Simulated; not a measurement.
# Simulated STM of W(110)-(rectangular two-atom cell)-I, hollow site

What would an STM show on W(110)-(rectangular two-atom cell)-I, hollow site at several biases?

Method: plane-wave DFT, PBE, built-in PAW, in the first sound run; inputs show where later runs differ.

This is a report of a sequence of runs, with most program output left out.

## Step 1: Starting point

The cell holds 9 atoms: 8 W and 1 I. Its edges and angles: a = 4.469 Å, b = 3.160 Å, c = 26.371 Å, α = 90.0°, β = 90.0°, γ = 90.0°. Vacuum lies along c.

## Step 2: Relaxation

The structure is relaxed first, because levels and dipoles at a surface follow the positions of the outer atoms.

input.yaml

```yaml
crystal:
  lattice:
    - [4.4689148571, 0.0, 0.0]
    - [0.0, 3.16, 0.0]
    - [0.0, 0.0, 26.3705493101]
  atoms:
    - { symbol: W, position: [0.0, 0.0, 0.3223292735] }
    - { symbol: W, position: [0.5, 0.5, 0.3223292735] }
    - { symbol: W, position: [0.0, 0.5, 0.4070623369] }
    - { symbol: W, position: [0.5, 0.0, 0.4070623369] }
    - { symbol: W, position: [0.0, 0.0, 0.4917954004] }
    - { symbol: W, position: [0.5, 0.5, 0.4917954004] }
    - { symbol: W, position: [0.0, 0.5, 0.5765284639] }
    - { symbol: W, position: [0.5, 0.0, 0.5765284639] }
    - { symbol: I, position: [0.84, 0.0, 0.6776707265] }
kpoints:
  mp_grid: { grid: [6, 9, 1] }
hamiltonian:
  xc: pbe
scf:
  occupations: { method: fermi_dirac, width: 0.1 }
  convergence: { dr2_threshold: 1.0e-08 }
efield:
  axis: 3
  dipole_correction: true
  ramp_position: 0.97
  ramp_width: 0.06
relax:
  f_tol: 0.015
  max_steps: 90
  constraints: [{ sites: [0, 1, 2, 3] }]
output:
  write_potential: true
  write_density: true
  volumetric_format: npy
```

Started as:

```
$ dft run input.yaml --threads 4 --pin off --max-ram 6144MiB --backend cpu --events-out ev --progress --plain --runs-dir out
```

The job ended after 3.4 min (4 threads of Intel Xeon Platinum 8175M at 2.50GHz (Skylake/Cascade Lake), shared host; peak memory 1.2 GiB; 12 min of CPU time).

Step by step:

```
step  energy less that of the first step (eV)  largest force component (eV/Å)
   1                                   0.0000                          0.8358
   2                                  -0.1237                          0.8945
   3                                  -0.1893                          0.3314
   4                                  -0.2080                          0.2461
   5                                  -0.2142                          0.0386
   6                                  -0.2143                          0.0200
   7                                  -0.2144                          0.0013
```

The run keeps the 2 symmetry operations that it works with, so distortions that break them were not tested.

The atoms that moved most (Å):

```
atom      dx     dy      dz  length
  I9  -0.092  0.000  -0.304   0.318
  W7   0.046  0.000   0.037   0.059
  W6   0.002  0.000   0.039   0.039
  W5   0.014  0.000   0.026   0.030
  W8  -0.017  0.000  -0.010   0.020
```

Final coordinates:

```cif
data_structure
_symmetry_space_group_name_H-M 'P 1'
_symmetry_Int_Tables_number 1
_cell_length_a 4.4689
_cell_length_b 3.1600
_cell_length_c 26.3705
_cell_angle_alpha 90.000
_cell_angle_beta 90.000
_cell_angle_gamma 90.000
_cell_volume 372.40
loop_
_atom_site_label
_atom_site_type_symbol
_atom_site_fract_x
_atom_site_fract_y
_atom_site_fract_z
_atom_site_occupancy
W1 W 0.00000 0.00000 0.32233 1
W2 W 0.50000 0.50000 0.32233 1
W3 W 0.00000 0.50000 0.40706 1
W4 W 0.50000 0.00000 0.40706 1
W5 W 0.00306 0.00000 0.49279 1
W6 W 0.50043 0.50000 0.49328 1
W7 W 0.01038 0.50000 0.57794 1
W8 W 0.49613 0.00000 0.57613 1
I9 I 0.81931 0.00000 0.66614 1
```

This step gave:

```
energy at zero smearing        : -90586.9180 eV
work function, upper face      : 3.587 eV
work function, lower face      : 4.898 eV
dipole along the normal        : 0.1023 e·Å
step between the vacuum levels : -1.311 eV
```

The relaxation took 7 steps and lowered the energy by 0.21 eV; the largest force on the free atoms ends at 0.0013 eV/Å.

The work function of the upper face is 3.59 eV.

## Step 3: Band densities for the images

This step: plane-wave DFT, PBE, built-in PAW; Tersoff-Hamann images.

In the Tersoff-Hamann model the current follows the density of the states between the Fermi level and the bias, at the tip's place. That density is a faint tail, so the mesh is dense, empty bands are added and converged tightly, and narrow windows give the spectrum.

input.yaml

```yaml
crystal:
  lattice:
    - [4.4689148571, 0.0, 0.0]
    - [0.0, 3.16, 0.0]
    - [0.0, 0.0, 26.3705493101]
  atoms:
    - { symbol: W, position: [0.0, 0.0, 0.3223292735] }
    - { symbol: W, position: [0.5, 0.5, 0.3223292735] }
    - { symbol: W, position: [0.0, 0.5, 0.4070623369] }
    - { symbol: W, position: [0.5, 0.0, 0.4070623369] }
    - { symbol: W, position: [0.0030552699, 0.0, 0.4927893784] }
    - { symbol: W, position: [0.5004265739, 0.5, 0.4932810636] }
    - { symbol: W, position: [0.0103840166, 0.5, 0.5779376198] }
    - { symbol: W, position: [0.4961327293, 0.0, 0.576132375] }
    - { symbol: I, position: [0.8193125853, 0.0, 0.6661406682] }
kpoints:
  mp_grid: { grid: [14, 20, 1] }
hamiltonian:
  xc: pbe
scf:
  occupations: { method: fermi_dirac, width: 0.05 }
  convergence: { dr2_threshold: 1.0e-09 }
  n_extra_bands: 20
efield:
  axis: 3
  dipole_correction: true
  ramp_position: 0.97
  ramp_width: 0.06
output:
  band_densities:
    - { e_range: [-0.05, 0] }
    - { e_range: [-0.4, 0] }
    - { e_range: [-1.2, 0] }
    - { e_range: [0, 0.05] }
    - { e_range: [0, 0.4] }
    - { e_range: [0, 1.2] }
    - { e_range: [-2.0, -1.8] }
    - { e_range: [-1.8, -1.6] }
    - { e_range: [-1.6, -1.4] }
    - { e_range: [-1.4, -1.2] }
    - { e_range: [-1.2, -1.0] }
    - { e_range: [-1.0, -0.8] }
    - { e_range: [-0.8, -0.6] }
    - { e_range: [-0.6, -0.4] }
    - { e_range: [-0.4, -0.2] }
    - { e_range: [-0.2, 0.0] }
    - { e_range: [0.0, 0.2] }
    - { e_range: [0.2, 0.4] }
    - { e_range: [0.4, 0.6] }
    - { e_range: [0.6, 0.8] }
    - { e_range: [0.8, 1.0] }
    - { e_range: [1.0, 1.2] }
    - { e_range: [1.2, 1.4] }
    - { e_range: [1.4, 1.6] }
    - { e_range: [1.6, 1.8] }
    - { e_range: [1.8, 2.0] }
  band_residual_tolerance: 0.0001
  dos: { projected: true, e_range: [-5, 4] }
  write_potential: true
  write_density: true
  volumetric_format: npy
```

The job ended after 3.6 min (4 threads; peak memory 3 GiB; 14 min of CPU time).

This step gave:

| Property | Result |
| --- | --- |
| energy at zero smearing | -90586.9352 eV |
| work function, upper face | 3.632 eV |
| work function, lower face | 4.920 eV |
| dipole along the normal | 0.1005 e·Å |
| decay constant at -0.05 V | 1.130 Å⁻¹ |
| decay constant at -0.4 V | 1.131 Å⁻¹ |
| decay constant at -1.2 V | 1.160 Å⁻¹ |
| decay constant at +0.05 V | 1.129 Å⁻¹ |
| decay constant at +0.4 V | 1.091 Å⁻¹ |
| decay constant at +1.2 V | 1.007 Å⁻¹ |
| step between the vacuum levels | -1.288 eV |

Tip height over the top atom over a1 and a2. Constant current at the density 1.838e-07 e/Å^3, sample bias +0.05 V.

Values in Å, 12 rows by 16 columns, each cell a mean:
```
4.53 4.49 4.46 4.42 4.40 4.40 4.42 4.45 4.49 4.52 4.55 4.58 4.59 4.59 4.58 4.56
4.53 4.49 4.45 4.42 4.40 4.40 4.41 4.44 4.48 4.52 4.55 4.57 4.59 4.59 4.58 4.56
4.53 4.49 4.45 4.42 4.40 4.39 4.41 4.44 4.47 4.51 4.54 4.57 4.58 4.59 4.58 4.56
4.52 4.49 4.45 4.41 4.39 4.39 4.40 4.43 4.46 4.50 4.53 4.56 4.58 4.58 4.57 4.56
4.52 4.49 4.45 4.41 4.39 4.38 4.39 4.42 4.46 4.49 4.53 4.55 4.57 4.58 4.57 4.55
4.52 4.48 4.44 4.41 4.38 4.38 4.39 4.41 4.45 4.49 4.52 4.55 4.57 4.57 4.57 4.55
4.52 4.48 4.44 4.41 4.38 4.38 4.39 4.42 4.45 4.49 4.52 4.55 4.57 4.57 4.57 4.55
4.52 4.49 4.45 4.41 4.39 4.38 4.39 4.42 4.46 4.50 4.53 4.56 4.57 4.58 4.57 4.55
4.53 4.49 4.45 4.42 4.39 4.39 4.40 4.43 4.47 4.50 4.54 4.56 4.58 4.58 4.58 4.56
4.53 4.49 4.45 4.42 4.40 4.40 4.41 4.44 4.48 4.51 4.55 4.57 4.58 4.59 4.58 4.56
4.53 4.49 4.46 4.42 4.40 4.40 4.42 4.45 4.48 4.52 4.55 4.58 4.59 4.59 4.58 4.56
4.53 4.49 4.46 4.42 4.41 4.40 4.42 4.45 4.49 4.52 4.56 4.58 4.59 4.59 4.58 4.56
```
Columns: a1 from 0 to 0.967; rows upwards: a2 from 0 to 0.958.

Tip height over the top atom over a1 and a2. Constant current at the density 2.289e-04 e/Å^3, sample bias +1.2 V.

Ten even steps from '_' (2.65 Å) to '@' (3.19 Å):
```
%%##**++++==--::::::::::--==++++**##%%%%@@@@@@@@@@@@@@@@@@%%
%%##**++====--::::..::::--====++**##%%%%@@@@@@@@@@@@@@@@@@%%
####**++==----::::....::----==++**####%%%%@@@@@@@@@@@@@@%%%%
####**++==----::......::::--==++**####%%%%@@@@@@@@@@@@@@%%%%
####**++==--::::........::--==++****##%%%%%%@@@@@@@@@@@@%%%%
##****++==--::..........::----==++**####%%%%@@@@@@@@@@%%%%%%
##**++++==--::....____..::::--==++****##%%%%%%@@@@@@%%%%%%##
##**++++==--::..______....::--==++++**####%%%%%%%%%%%%%%%%##
##**++==----::..________..::----==++**####%%%%%%%%%%%%%%%%##
****++==--::....________....::--==++****####%%%%%%%%%%%%####
****++==--::....________....::--==++****####%%%%%%%%%%%%####
****++==--::....__________..::--==++****####%%%%%%%%%%%%####
****++==--::....________....::--==++****####%%%%%%%%%%%%####
****++==--::....________....::--==++****####%%%%%%%%%%%%####
##**++==----::..________..::----==++**####%%%%%%%%%%%%%%%%##
##**++++==--::..______....::--==++++**####%%%%%%%%%%%%%%%%##
##**++++==--::....____..::::--==++****##%%%%%%@@@@@@%%%%%%##
##****++==--::..........::----==++**####%%%%@@@@@@@@@@%%%%%%
####**++==--::::........::--==++****##%%%%%%@@@@@@@@@@@@%%%%
####**++==----::......::::--==++**####%%%%@@@@@@@@@@@@@@%%%%
####**++==----::::....::----==++**####%%%%@@@@@@@@@@@@@@%%%%
%%##**++====--::::..::::--====++**##%%%%@@@@@@@@@@@@@@@@@@%%
%%##**++++==--::::::::::--==++++**##%%%%@@@@@@@@@@@@@@@@@@%%
%%##**++++==--::::::::::--==++++**##%%%%@@@@@@@@@@@@@@@@@@%%
```
Columns: a1 from 0 to 0.967; rows upwards: a2 from 0 to 0.958.

Tip height over the top atom over a1 and a2. Constant current at the density 5.636e-05 e/Å^3, sample bias -0.4 V.

Ten even steps from '_' (2.50 Å) to '@' (3.23 Å):
```
##**++==--::::....::----==++**##%%%%@@@@@@@@@@@@@@@@@@%%%%##
****++==--::......::::--==++**####%%@@@@@@@@@@@@@@@@@@%%%%##
****++==--::......::::--==++**####%%%%@@@@@@@@@@@@@@@@%%%%##
**++++==--::........::--==++**####%%%%@@@@@@@@@@@@@@@@%%%%##
**++====--::........::--==++****##%%%%@@@@@@@@@@@@@@%%%%%%##
**++==--::::........::--==++++**##%%%%%%@@@@@@@@@@@@%%%%####
**++==--::....____..::----==++**####%%%%@@@@@@@@@@@@%%%%####
**++==--::..______....::--==++**####%%%%%%@@@@@@@@%%%%%%##**
**++==--::..________..::--==++****##%%%%%%%%@@@@%%%%%%####**
++++==--::..________..::--==++****####%%%%%%%%%%%%%%%%####**
++====--....________..::--==++****####%%%%%%%%%%%%%%%%####**
++==--::....________..::--==++++**####%%%%%%%%%%%%%%%%####**
++====--....________..::--==++****####%%%%%%%%%%%%%%%%####**
++++==--::..________..::--==++****####%%%%%%%%%%%%%%%%####**
**++==--::..________..::--==++****##%%%%%%%%@@@@%%%%%%####**
**++==--::..______....::--==++**####%%%%%%@@@@@@@@%%%%%%##**
**++==--::....____..::----==++**####%%%%@@@@@@@@@@@@%%%%####
**++==--::::........::--==++++**##%%%%%%@@@@@@@@@@@@%%%%####
**++====--::........::--==++****##%%%%@@@@@@@@@@@@@@%%%%%%##
**++++==--::........::--==++**####%%%%@@@@@@@@@@@@@@@@%%%%##
****++==--::......::::--==++**####%%%%@@@@@@@@@@@@@@@@%%%%##
****++==--::......::::--==++**####%%@@@@@@@@@@@@@@@@@@%%%%##
##**++==--::::....::----==++**##%%%%@@@@@@@@@@@@@@@@@@%%%%##
##**++==--::::....::----==++**##%%%%@@@@@@@@@@@@@@@@@@%%%%##
```
Columns: a1 from 0 to 0.967; rows upwards: a2 from 0 to 0.958.

Tip height over the top atom over a1 and a2. Constant current at the density 1.192e-04 e/Å^3, sample bias -1.2 V.

Values in Å, 12 rows by 16 columns, each cell a mean:
```
2.96 2.84 2.72 2.63 2.62 2.70 2.82 2.95 3.06 3.14 3.19 3.21 3.21 3.19 3.13 3.06
2.95 2.83 2.71 2.62 2.61 2.69 2.81 2.94 3.05 3.13 3.18 3.21 3.21 3.18 3.13 3.05
2.93 2.81 2.69 2.60 2.59 2.67 2.80 2.93 3.04 3.12 3.17 3.20 3.20 3.17 3.12 3.04
2.91 2.79 2.66 2.57 2.56 2.65 2.78 2.91 3.03 3.11 3.16 3.19 3.19 3.16 3.10 3.02
2.89 2.76 2.63 2.54 2.54 2.63 2.77 2.90 3.01 3.09 3.15 3.17 3.17 3.15 3.09 3.01
2.88 2.75 2.61 2.52 2.53 2.63 2.76 2.89 3.01 3.09 3.14 3.17 3.17 3.14 3.08 3.00
2.89 2.75 2.62 2.53 2.53 2.63 2.76 2.90 3.01 3.09 3.14 3.17 3.17 3.14 3.09 3.00
2.90 2.77 2.64 2.55 2.55 2.64 2.78 2.91 3.02 3.10 3.15 3.18 3.18 3.15 3.10 3.02
2.92 2.80 2.67 2.58 2.58 2.66 2.79 2.92 3.03 3.11 3.17 3.19 3.19 3.16 3.11 3.03
2.94 2.82 2.70 2.61 2.60 2.68 2.81 2.94 3.05 3.13 3.18 3.20 3.20 3.18 3.12 3.05
2.95 2.84 2.72 2.63 2.61 2.69 2.82 2.95 3.06 3.13 3.19 3.21 3.21 3.18 3.13 3.06
2.96 2.84 2.72 2.63 2.62 2.70 2.82 2.95 3.06 3.14 3.19 3.22 3.21 3.19 3.14 3.06
```
Columns: a1 from 0 to 0.967; rows upwards: a2 from 0 to 0.958.

Density over a1 and a2. Constant height 4.5 Å over the top atom, sample bias +0.4 V.

Values in units of 1e-6 e/Å³, 12 rows by 16 columns, each cell a mean:
```
2.1 1.9 1.8 1.7 1.6 1.6 1.6 1.7 1.8 2.0 2.2 2.3 2.4 2.4 2.3 2.2
2.1 1.9 1.8 1.7 1.6 1.6 1.6 1.7 1.8 2.0 2.1 2.3 2.3 2.4 2.3 2.2
2.1 1.9 1.8 1.6 1.6 1.5 1.6 1.7 1.8 1.9 2.1 2.2 2.3 2.3 2.3 2.2
2.0 1.9 1.8 1.6 1.5 1.5 1.5 1.6 1.7 1.9 2.0 2.2 2.3 2.3 2.3 2.2
2.0 1.9 1.7 1.6 1.5 1.5 1.5 1.6 1.7 1.9 2.0 2.1 2.2 2.3 2.2 2.2
2.0 1.9 1.7 1.6 1.5 1.5 1.5 1.6 1.7 1.8 2.0 2.1 2.2 2.3 2.2 2.2
2.0 1.9 1.7 1.6 1.5 1.5 1.5 1.6 1.7 1.8 2.0 2.1 2.2 2.3 2.2 2.2
2.0 1.9 1.7 1.6 1.5 1.5 1.5 1.6 1.7 1.9 2.0 2.2 2.2 2.3 2.3 2.2
2.1 1.9 1.8 1.6 1.6 1.5 1.6 1.6 1.8 1.9 2.1 2.2 2.3 2.3 2.3 2.2
2.1 1.9 1.8 1.7 1.6 1.6 1.6 1.7 1.8 2.0 2.1 2.2 2.3 2.4 2.3 2.2
2.1 1.9 1.8 1.7 1.6 1.6 1.6 1.7 1.8 2.0 2.1 2.3 2.4 2.4 2.3 2.2
2.1 1.9 1.8 1.7 1.6 1.6 1.6 1.7 1.9 2.0 2.2 2.3 2.4 2.4 2.4 2.2
```
Columns: a1 from 0 to 0.967; rows upwards: a2 from 0 to 0.958.

Local density of states 4 A over the top atom against energy, zero at the Fermi level; values in e/(Å³ eV):

```
energy (eV)  mean over the cell  over I (atom 9)
      -1.90              2.1e-6           3.0e-6
      -1.70              2.1e-6           3.0e-6
      -1.50              2.5e-6           3.9e-6
      -1.30              1.5e-6           2.3e-6
      -1.10              3.1e-6           4.2e-6
      -0.90              4.9e-6           5.9e-6
      -0.70              9.5e-6           1.2e-5
      -0.50              1.2e-5           1.8e-5
      -0.30              1.7e-5           2.3e-5
      -0.10              1.3e-5           1.8e-5
      -0.03              1.4e-5           1.7e-5
       0.03              1.1e-5           1.5e-5
       0.10              9.5e-6           1.2e-5
       0.30              1.9e-5           2.6e-5
       0.50              2.3e-5           3.1e-5
       0.70              2.7e-5           3.6e-5
       0.90              3.6e-5           4.7e-5
       1.10              3.8e-5           4.2e-5
       1.30              6.7e-5           6.9e-5
       1.50              7.5e-5           8.2e-5
       1.70              1.1e-4           1.2e-4
       1.90              9.4e-5           1.1e-4
```

States from -0.05 to 0 eV. The planar mean of the window's density by height over the top atom:

```
height over the top atom (Å)  planar mean of the window's density (e/Å³)
                        1.50                                      1.7e-4
                        1.75                                      9.9e-5
                        2.00                                      5.8e-5
                        2.25                                      3.4e-5
                        2.50                                      2.0e-5
                        2.75                                      1.1e-5
                        3.00                                      6.5e-6
                        3.25                                      3.7e-6
                        3.50                                      2.1e-6
                        3.75                                      1.2e-6
                        4.00                                      6.9e-7
                        4.25                                      3.9e-7
                        4.50                                      2.2e-7
                        4.75                                      1.3e-7
                        5.00                                      7.1e-8
                        5.25                                      4.1e-8
                        5.50                                      2.3e-8
                        5.75                                      1.3e-8
                        6.00                                      7.6e-9
                        6.25                                      4.4e-9
                        6.50                                      2.5e-9
                        6.75                                      1.5e-9
                        7.00                                     8.5e-10
```

Projected DOS per atom over height of the atomic layer and energy from the Fermi level. Layers: W2 W2 W2 W2 I from below.

Ten even steps from '0' (0.09 states/eV) to '9' (1.83 states/eV), each cell a mean:
```
44430
56650
79970
76670
66580
56560
55551
53340
53240
42131
41141
51141
62241
94451
75671
66662
67661
59943
23446
23335
55544
35446
```
Columns: height of the atomic layer (Å) from 8.5 to 17.6; rows upwards: energy from the Fermi level (eV) from -4.97 to 3.92.

Band density in the ca plane at fractional y = 0.000, with atoms of W and I within 0.2 Å of it.

Ten steps, logarithmic in the rise over the least value, from '0' (0.00 × 1e-3 Å⁻³) to '9' (9.18 × 1e-3 Å⁻³), each cell a mean:
```
89975234456777776566642565544210000000000000
78864344445677776666643435434321000000000000
65544555434566666667643426544321000000000000
64445677543445556788753445555321000000000000
54456788754333457998753455554321000000000000
44457878875422357997765544443210000000000000
44457777865433346788887543332110000000000000
54456777654444345798987643221100000000000000
54445676544555434577887542211100000000000000
67644555545677543457876533221100000000000000
89864344556887754467765444432110000000000000
89975234557877765567653466653210000000000000
```
Columns run along c (16.0 Å, from fractional 0.32 to 0.93 of the cell), rows up along a (4.5 Å). Atoms in or near the plane, at fractional coordinates: W at (0.32, 0.00), W at (0.41, 0.50), W at (0.49, 0.00), W at (0.58, 0.50), I at (0.67, 0.82).

Band density in the ca plane at fractional y = 0.000, with atoms of W and I within 0.2 Å of it.

Values in units of 1e-2 Å⁻³, 7 rows by 16 columns, each cell a mean:
```
4.8 0.8 0.3 0.9 2.1 1.5 1.1 1.2 0.7 0.6 0.4 0.1 0.0 0.0 0.0 0.0
1.4 0.6 0.7 0.4 1.1 1.0 1.6 1.8 0.5 0.9 0.6 0.1 0.0 0.0 0.0 0.0
1.0 1.1 1.9 0.8 0.4 0.7 4.9 1.9 0.7 0.9 0.5 0.1 0.0 0.0 0.0 0.0
0.9 1.6 2.3 1.3 0.3 0.8 4.6 3.8 1.4 0.5 0.2 0.0 0.0 0.0 0.0 0.0
1.1 0.8 1.6 0.6 0.5 0.4 3.1 3.9 1.5 0.2 0.1 0.0 0.0 0.0 0.0 0.0
2.1 0.6 0.5 0.5 1.9 0.6 0.7 2.5 1.0 0.2 0.1 0.0 0.0 0.0 0.0 0.0
5.0 1.0 0.3 1.2 2.7 1.8 0.7 1.5 0.6 0.8 0.2 0.0 0.0 0.0 0.0 0.0
```
Columns run along c (16.0 Å, from fractional 0.32 to 0.93 of the cell), rows up along a (4.5 Å). Atoms in or near the plane, at fractional coordinates: W at (0.32, 0.00), W at (0.41, 0.50), W at (0.49, 0.00), W at (0.58, 0.50), I at (0.67, 0.82).

(Continued in part 2 of 2.)

[Logs are printed without paths, hosts, clocks, repeated set-up lines and the standing remarks that a program may print on its own settings, such as how far it seeks lower states.]

[Hosts, paths, dates, database ids (printed as entryN), source tags and the programs' standing remarks are cut or masked in the printed files.]
